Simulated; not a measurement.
# Glassy 76SiO2-24MgO (mol %) (94 atoms): from LDA to hybrid functionals, part 3 of 4

Wanted: a ladder of functionals for glassy 76SiO2-24MgO (mol %) (94 atoms) at one geometry.

Kohn-Sham DFT, PBE, PAW (set soft_2), plane waves.

The cell: 26 Si, 8 Mg and 60 O. The quench rate of 50 K/ps is orders of magnitude faster than experiment. The starting topology of bonds comes from the classical model. Sampling is at Γ alone, for a cell whose shortest periodic width is 11 Å.

So far. Step 5 (Functional LDA): Forces differ from the reference by 159 meV/Å r.m.s., 13 % of their size; the pressure by -6.8 GPa and the gap by -0.14 eV. Step 6 (Functional PBE0): Forces differ from the reference by 165 meV/Å r.m.s., 13 % of their size; the pressure by -4.9 GPa and the gap by +2.4 eV. It took 2.2 min and 18 cycles; the reference's time can't be set against it, since the two runs asked for unlike analyses.

## Step 7: Functional PBEsol

PBEsol restores the gradient expansion of exchange for slowly varying densities and usually gives shorter bonds in solids than PBE.

This step: Kohn-Sham DFT, PBEsol, PAW (set soft_2), plane waves.

File input.yaml:

```yaml
crystal:
  lattice:
    - [10.79285, 0.0, 0.0]
    - [0.0, 10.79285, 0.0]
    - [0.0, 0.0, 10.79285]
  atoms:
    [... the 94 atom lines of step 2 ...]
kpoints:
  mp_grid: { grid: [1, 1, 1] }
hamiltonian:
  xc: pbesol
scf:
  occupations: { method: fixed }
output:
  forces: true
  stress: true
  populations: true
  dos:
    method: { smearing: { sigma: 0.08 } }
    de: 0.1
    projected: { site_lists: { Mg: [Mg], O: [O], Si: [Si] } }
  eigenvalues: true
```

Launch:

```console
$ dft run input.yaml --threads 4 --pin off --max-ram 8192MiB --backend cpu --events-out ev --progress --plain --runs-dir out
```

Numbers of over 12 decimals in the logs are rounded to 6 here.

Log:

```text
[...]
Crystal: 94 atoms, lattice volume = 1257.212 Å³
Basis set: ecut = 420 eV, 24573 PW (Γ), exchange–correlation on 150×150×150 points (8 copies of the dense FFT grid, shifted against one another)
Bands: 366, of which v1, the nominal top of the filled ones, is band 272 counted from 1 (271 counted from 0)
Symmetry: 1 space group operations
[...]
k-points: 1
[...]
SCF iter   1: F=—  HF=-65201.206064 eV  |F-HF|=—  |Δ(HF+E_count)|=         —  Δρ=1.17e-2  dr2=1.36e0  ethr=1.77e-3  ⟨swp⟩=4.0  Hψ=1435  notcnv=0  defer=92
[...]
SCF iter   9: F=—  HF=-65200.816959 eV  |F-HF|=—  |Δ(HF+E_count)|=   1.06e-6  Δρ=5.37e-6  dr2=3.09e-7  ethr=1.84e-11  ⟨swp⟩=17.0  Hψ=2425  notcnv=0
SCF iter  10: F=-65200.816959 eV  HF=-65200.816959 eV  |F-HF|=2.22e-8  |Δ(HF+E_count)|=   6.56e-8  Δρ=1.03e-6  dr2=1.63e-8  ethr=1.84e-11  ⟨swp⟩=3.0  Hψ=1137  notcnv=0
SCF 1 converged in 10 iterations: F = -65200.816959 eV  dr2 = 1.63e-8
[...]
SCF converged after 10 iterations
Free energy (F): -65200.816959 eV
[...]
Internal energy: -65200.816959 eV  (E = F + TS)
E sigma→0 (E₀):  -65200.816959 eV
Fermi energy:    4.406460 eV
[...]
Σ components = -65200.816959   (vs F -65200.816959, Δ=0.00e0)
--- Forces (eV/Å), atoms counted from 1 ---
  atom   1  Si    -1.63075292     0.53685107    -0.86576967
  atom   2  Si    -1.02870177    -2.38474482    -1.04682570
  atom   3  Si    -2.07619737     0.38675285     0.00786950
  atom   4  Si    -0.26238931    -2.16596321    -1.64240901
[...]
atom  94  O     -1.72632139     1.43399029    -2.34795329
  max |Σ_I F_I| component: 1.09e-4 eV/Å
--- Stress (GPa, compression-positive) ---
       -2.481648       0.839775       1.275745
        0.839776       0.246557      -0.743707
        1.275744      -0.743708       4.505853
  P = ⅓ Tr σ = 0.7569 GPa (7.569 kbar)
--- Band table (eV) ---
[...]
--- Löwdin populations: 94 sites ---
  site symbol       q [e]
     0     Si      2.2519
     1     Si      2.2378
     2     Si      2.2560
[...]
93      O      6.9842
  spilling = 0.012386 (of n_electrons = 544.000000)
```

It took 8.9 s on 4 threads of Intel Xeon 6975P-C (Granite Rapids), shared host; peak memory 1.6 GiB.

Forces differ from the reference by 56 meV/Å r.m.s., 4.4 % of their size; the pressure by -2.7 GPa and the gap by -0.062 eV.

## Step 8: Functional B3LYP

B3LYP mixes in a fifth of exact exchange at all ranges, with LYP correlation.

This step: Kohn-Sham DFT, B3LYP, PAW (set soft_2), plane waves.

Changes to input.yaml since step 7:

```diff
@@ -10,3 +10,3 @@
 hamiltonian:
-  xc: pbesol
+  xc: b3lyp
 scf:
```

Log:

```text
[...]
Crystal: 94 atoms, lattice volume = 1257.212 Å³
Basis set: ecut = 420 eV, 24573 PW (Γ), exchange–correlation on 150×150×150 points (8 copies of the dense FFT grid, shifted against one another)
Bands: 366, of which v1, the nominal top of the filled ones, is band 272 counted from 1 (271 counted from 0)
Symmetry: 1 space group operations
[...]
k-points: 1
[...]
SCF iter   1: F=—  HF=-66298.032904 eV  |F-HF|=—  |Δ(HF+E_count)|=         —  Δρ=1.35e-2  dr2=1.47e0  ethr=1.77e-3  ⟨swp⟩=10.0  Hψ=2015  notcnv=0
[...]
SCF iter   4: F=—  HF=-66297.614382 eV  |F-HF|=—  |Δ(HF+E_count)|=   1.37e-3  Δρ=7.05e-4  dr2=3.64e-3  ethr=1.90e-6  ⟨swp⟩=4.0  Hψ=939  notcnv=0
SCF iter   5: F=-66297.614414 eV  HF=-66297.614432 eV  |F-HF|=1.77e-5  |Δ(HF+E_count)|=   5.03e-5  Δρ=1.22e-4  dr2=1.24e-4  ethr=6.69e-7  ⟨swp⟩=4.0  Hψ=965  notcnv=0
SCF 1 stopped early in 5 iterations: F = -66297.614414 eV  dr2 = 1.24e-4
[...]
Frozen-core exchange: fock
SCF iter   1: F=—  HF=-66335.750640 eV  |F-HF|=—  |Δ(HF+E_count)|=         —  Δρ=5.43e-3  dr2=3.35e-1  ethr=2.29e-7  ⟨swp⟩=12.0  Hψ=2261  notcnv=0
[...]
SCF iter   6: F=—  HF=-66335.734630 eV  |F-HF|=—  |Δ(HF+E_count)|=   9.59e-4  Δρ=9.10e-5  dr2=8.07e-5  ethr=4.56e-9  ⟨swp⟩=6.0  Hψ=1509  notcnv=0
SCF iter   7: F=-66335.734607 eV  HF=-66335.734609 eV  |F-HF|=1.92e-6  |Δ(HF+E_count)|=   2.10e-5  Δρ=1.47e-5  dr2=3.61e-6  ethr=4.56e-9  ⟨swp⟩=4.0  Hψ=1180  notcnv=0
SCF 2 stopped early in 7 iterations: F = -66335.734607 eV  dr2 = 3.61e-6
[...]
hybrid outer 1: dexx = +1.183e-1 eV, tail = 1.24e-4 eV
Frozen-core exchange: fock
SCF iter   1: F=—  HF=-66335.733772 eV  |F-HF|=—  |Δ(HF+E_count)|=         —  Δρ=2.19e-5  dr2=3.63e-6  ethr=1.14e-7  ⟨swp⟩=7.0  Hψ=893  notcnv=0
[...]
SCF iter   5: F=-66335.733773 eV  HF=-66335.733773 eV  |F-HF|=1.11e-9  |Δ(HF+E_count)|=   3.54e-9  Δρ=4.41e-7  dr2=3.13e-9  ethr=1.37e-11 (applied; sched 2.10e-12)  ⟨swp⟩=2.0  Hψ=806  notcnv=0
SCF 3 converged in 5 iterations: F = -66335.733773 eV  dr2 = 3.13e-9
[...]
Free energy (F): -66335.733773 eV
Frozen-core exchange: fock
[...]
Internal energy: -66335.733773 eV  (E = F + TS)
E sigma→0 (E₀):  -66335.733773 eV
Fermi energy:    3.308919 eV
[...]
Σ components = -66335.733773   (vs F -66335.733773, Δ=0.00e0)
--- Forces (eV/Å), atoms counted from 1 ---
  atom   1  Si    -1.70484012     0.57839794    -0.97784682
  atom   2  Si    -1.14742154    -2.53275246    -1.08040310
  atom   3  Si    -2.09935106     0.23579774     0.06070020
  atom   4  Si    -0.40847466    -2.21606177    -1.48804611
[...]
atom  94  O     -1.67128288     1.35809316    -2.02539354
  max |Σ_I F_I| component: 2.33e-4 eV/Å
--- Stress (GPa, compression-positive) ---
       -3.371463       1.000734       1.253402
        1.000725      -0.227472      -0.856100
        1.253410      -0.856094       4.118480
  P = ⅓ Tr σ = 0.1732 GPa (1.732 kbar)
--- Band table (eV) ---
[...]
--- Löwdin populations: 94 sites ---
  site symbol       q [e]
     0     Si      2.1542
     1     Si      2.1440
     2     Si      2.1587
[...]
93      O      7.0337
  spilling = 0.012002 (of n_electrons = 544.000000)
```

Run time: 2.1 min. Hardware: 4 threads; peak memory 3.9 GiB.

Forces differ from the reference by 146 meV/Å r.m.s., 12 % of their size; the pressure by -3.3 GPa and the gap by +2.0 eV. It took 2.1 min and 17 cycles; the reference's time can't be set against it, since the two runs asked for unlike analyses.

## Step 9: With scf.lower_state_search = "standard" and scf.n_extra_bands = 8

Changed here: scf.lower_state_search = "standard" and scf.n_extra_bands = 8.

This step: Kohn-Sham DFT, PBE, PAW (set soft_2), plane waves.

input.yaml, the sections that differ from step 8:

```yaml
hamiltonian:
  xc: pbe
scf:
  occupations: { method: fixed }
  n_extra_bands: 8
  lower_state_search: standard
output:
  forces: true
  stress: true
  populations: intrinsic
  dos:
    method: { smearing: { sigma: 0.1 } }
    de: 0.1
    projected: { site_lists: { Mg: [Mg], O: [O], Si: [Si] } }
  eigenvalues: true
# crystal, kpoints: as in step 8
```

Log:

```text
[...]
Crystal: 94 atoms, lattice volume = 1257.212 Å³
Basis set: ecut = 420 eV, 24573 PW (Γ), exchange–correlation on 150×150×150 points (8 copies of the dense FFT grid, shifted against one another)
Bands: 280, of which v1, the nominal top of the filled ones, is band 272 counted from 1 (271 counted from 0)
Symmetry: 1 space group operations
[...]
k-points: 1
[...]
SCF iter   1: F=—  HF=-66061.474437 eV  |F-HF|=—  |Δ(HF+E_count)|=         —  Δρ=2.28e-3  dr2=1.08e-1  ethr=1.77e-3  ⟨swp⟩=5.0  Hψ=1246  notcnv=0  defer=6
[...]
SCF iter   9: F=—  HF=-66061.462350 eV  |F-HF|=—  |Δ(HF+E_count)|=   3.55e-7  Δρ=4.38e-6  dr2=2.23e-7  ethr=1.38e-10  ⟨swp⟩=2.0  Hψ=547  notcnv=0  defer=3
SCF iter  10: F=-66061.462350 eV  HF=-66061.462350 eV  |F-HF|=7.48e-9  |Δ(HF+E_count)|=   4.65e-8  Δρ=1.28e-6  dr2=2.26e-8  ethr=1.84e-11  ⟨swp⟩=12.0  Hψ=1441  notcnv=0
SCF 1 converged in 10 iterations: F = -66061.462350 eV  dr2 = 2.26e-8
[...]
SCF converged after 10 iterations
Free energy (F): -66061.462350 eV
[...]
Internal energy: -66061.462350 eV  (E = F + TS)
E sigma→0 (E₀):  -66061.462350 eV
Fermi energy:    4.526194 eV
[...]
Σ components = -66061.462350   (vs F -66061.462350, Δ=0.00e0)
--- Forces (eV/Å), atoms counted from 1 ---
  atom   1  Si    -1.61538642     0.50532470    -0.88054338
  atom   2  Si    -1.02296186    -2.39345255    -1.03747047
  atom   3  Si    -2.08570056     0.39978900    -0.01672895
  atom   4  Si    -0.26997394    -2.20145370    -1.59943454
[...]
atom  94  O     -1.82858240     1.45355984    -2.42675934
  max |Σ_I F_I| component: 7.86e-5 eV/Å
--- Stress (GPa, compression-positive) ---
        0.142954       0.813788       1.283429
        0.813790       2.942565      -0.747492
        1.283426      -0.747494       7.185004
  P = ⅓ Tr σ = 3.4235 GPa (34.235 kbar)
--- Band table (eV) ---
[...]
--- intrinsic populations: 94 sites ---
  site symbol       q [e]
     0     Si      2.2435
     1     Si      2.2311
     2     Si      2.2480
[...]
93      O      7.1105
  spilling = 0.000000 (of n_electrons = 544.000000)
```

Elapsed: 7.2 s, on 4 threads; peak memory 1.4 GiB.

Forces differ from the reference by 0.018 meV/Å r.m.s., 0.0015 % of their size.

## Step 10: Cost against change

Each row is set against the plane-wave reference (Kohn-Sham DFT, PBE, PAW (set soft_2), plane waves; r.m.s. force component 1.27 eV/Å). Energies are set beside the reference only for runs with its functional, potentials and electron count. Times are for 4 threads of Intel Xeon 6975P-C (Granite Rapids), shared host. The reference's time includes grids, which some other runs skip.

```
                                                          run  Δ force, r.m.s. (meV/Å)  share of r.m.s. force (%)  Δ energy (meV/atom)  Δ pressure (GPa)  Δ gap (eV)  cycles     time  host memory (GiB)
                                                    reference                        -                          -                    -                 -           -       9    9.6 s                1.6
                                             functional HSE06                      161                       12.8                    -             -4.77        1.61      17  2.1 min                3.9
                                   functional r2SCAN (500 eV)                      132                       10.4                    -             -4.74       0.540       9     19 s                3.3
                                               functional LDA                      159                       12.6                    -             -6.83      -0.138      10    7.8 s                1.5
                                              functional PBE0                      165                       13.0                    -             -4.86        2.38      18  2.2 min                3.9
                                            functional PBEsol                     55.7                       4.40                    -             -2.67     -0.0617      10    8.9 s                1.6
                                             functional B3LYP                      146                       11.5                    -             -3.25        1.96      17  2.1 min                3.9
scf.lower_state_search = "standard" and scf.n_extra_bands = 8                    0.018                     0.0015                    0                 0           0      10    7.2 s                1.4
```

## Step 11: The reference in detail

With the settings judged, the reference run is read for its physics.

Neighbours are counted within 2.08 Å (O-Si), 2.52 Å (O-Mg).

Length of the force by element and coordination:

```
element  coordination  atoms  mean length of the force (eV/Å)  spread  least  most
     Mg           all      8                            0.988   0.219  0.598  1.33
     Mg             3      3                             1.05   0.197  0.873  1.33
     Mg             4      5                            0.951   0.224  0.598  1.30
      O           all     60                             1.70   0.912  0.282  4.04
      O             2     47                             1.69   0.915  0.282  4.02
      O             3     13                             1.71   0.899  0.525  4.04
     Si           all     26                             2.68    1.13  0.781  5.97
```

Löwdin charges by element and coordination (they lack the spilled electrons, 0.070 e an atom on average):

```
element  coordination  atoms  mean charge (e)  spread  least    most
     Mg           all      8             1.64   0.019   1.61    1.67
     Mg             3      3             1.65  0.0125   1.64    1.67
     Mg             4      5             1.63  0.0155   1.61    1.65
      O           all     60           -0.868   0.107  -1.08  -0.767
      O             2     47           -0.840  0.0881  -1.04  -0.767
      O             3     13           -0.969   0.108  -1.08  -0.838
     Si           all     26             1.75  0.0378   1.64    1.81
```

States in the cell by windows of 1 eV, zero at the Fermi level; the larger projections on atomic orbitals stand beside the total:

```
from (eV)  to (eV)  total   O p  Si p   O s
      -18      -17   14.1   0.2   1.7  11.3
      -17      -16    4.9   0.1   0.6   4.0
      -16      -15    0.1   0.0   0.0   0.1
      -15      -12    0.0   0.0   0.0   0.0
      -12      -11    7.2   4.9   0.3   0.3
      -11      -10    8.9   6.0   0.5   0.4
      -10       -9   16.4  11.6   1.6   0.7
       -9       -8   20.2  15.1   3.1   0.5
       -8       -7   27.1  20.9   4.9   0.4
       -7       -6   27.6  22.2   3.5   0.7
       -6       -5   40.0  33.9   3.0   1.4
       -5       -4   59.6  53.5   3.0   1.3
       -4       -3   63.0  58.9   1.9   0.8
       -3       -2   48.6  46.3   1.0   0.4
       -2       -1   32.9  31.3   0.7   0.2
       -1        0    7.0   6.7   0.1   0.0
        0        1    1.5   1.4   0.0   0.0
        1        2    0.0   0.0   0.0   0.0
        2        3    2.0   0.1   0.1   0.4
        3        4    4.3   0.4   0.5   0.6
        4        5   13.1   1.2   2.7   1.8
```

The curve was stored every 0.10 eV, coarse against its broadening of 0.08 eV, so these counts are rough.

With fixed occupations the program's Fermi level is the highest filled level; weight inside the gap is the broadening of levels at its edges.

Between -26 and -18 eV lie 101 more states.

The stored curve holds about 480 of the 544 electrons; the rest, give or take the few that broadening carries across the Fermi level, lie in deeper levels below its range.

The levels nearest the highest filled one (over half full), pooled over k-points and spins:

```
level less the highest filled one (eV)  occupation
                                 -1.15           2
                                 -1.09           2
                                -0.860           2
                                -0.800           2
                                -0.685           2
                                     0           2
                                  2.26           0
                                  3.37           0
                                  3.91           0
                                  3.99           0
                                  4.13           0
                                  4.36           0
```

Valence density in the bc plane at fractional x = 0.530, with atoms of Si and Mg and O within 0.2 Å of it. It is the smooth field of the valence electrons, not physical close to the nuclei.

Values in units of 1e0 e/Å³, 13 rows by 16 columns, each cell a mean:
```
2.8 6.0 0.3 0.6 0.3 0.1 0.0 0.1 0.1 0.9 4.3 1.8 0.1 0.0 0.0 0.1
0.3 0.2 0.1 0.1 0.3 0.2 0.0 0.0 0.1 0.5 2.3 1.0 0.1 0.0 0.1 0.2
0.1 0.0 0.1 1.2 4.8 1.4 0.1 0.1 0.2 0.2 0.4 0.3 0.1 0.0 0.0 0.1
0.0 0.0 0.0 0.6 2.4 0.8 0.1 0.1 0.1 0.2 2.0 3.2 0.5 0.0 0.0 0.0
0.1 0.1 0.0 0.0 0.1 0.1 0.0 0.0 0.0 0.1 1.5 2.7 0.5 0.1 0.1 0.1
0.7 0.3 0.1 0.1 0.1 0.0 0.0 0.0 0.0 0.1 0.1 0.2 0.2 0.1 0.1 0.3
0.5 0.3 0.6 1.8 0.7 0.1 0.0 0.1 0.3 7.4 2.7 0.3 1.0 0.6 0.1 0.2
0.5 0.4 0.8 2.1 0.8 0.1 0.1 0.1 0.3 6.4 2.3 0.2 0.9 0.5 0.1 0.2
4.4 1.1 0.2 0.1 0.1 0.1 0.0 0.0 0.0 0.0 0.0 0.0 0.1 0.1 0.1 1.5
2.1 0.5 0.0 0.0 0.2 0.3 0.1 0.0 0.0 0.0 0.0 0.0 0.0 0.0 0.1 0.8
0.1 0.0 0.0 0.1 0.3 0.3 0.3 0.4 0.3 0.1 0.2 0.2 0.1 0.0 0.0 0.1
0.0 0.0 0.2 0.9 0.8 0.2 0.9 4.4 2.8 0.4 0.2 0.3 0.1 0.0 0.0 0.0
0.2 0.5 0.6 3.6 2.1 0.3 0.4 1.7 1.2 0.4 0.6 0.3 0.1 0.0 0.0 0.0
```
Columns run along b (10.8 Å), rows up along c (10.8 Å). Atoms in or near the plane, at fractional coordinates: Si at (0.34, 0.12), Si at (0.63, 0.08), Mg at (0.60, 0.45), O at (0.02, 0.32), O at (0.48, 0.09), O at (0.27, 0.78), O at (0.66, 0.93), O at (0.69, 0.69).

[end of part 3 of 4]

[Logs are printed without paths, hosts, clocks, repeated set-up lines and the standing remarks that a program may print on its own settings, such as how far it seeks lower states.]

[Hosts, paths, dates, database ids (printed as entryN), source tags and the programs' standing remarks are cut or masked in the printed files.]
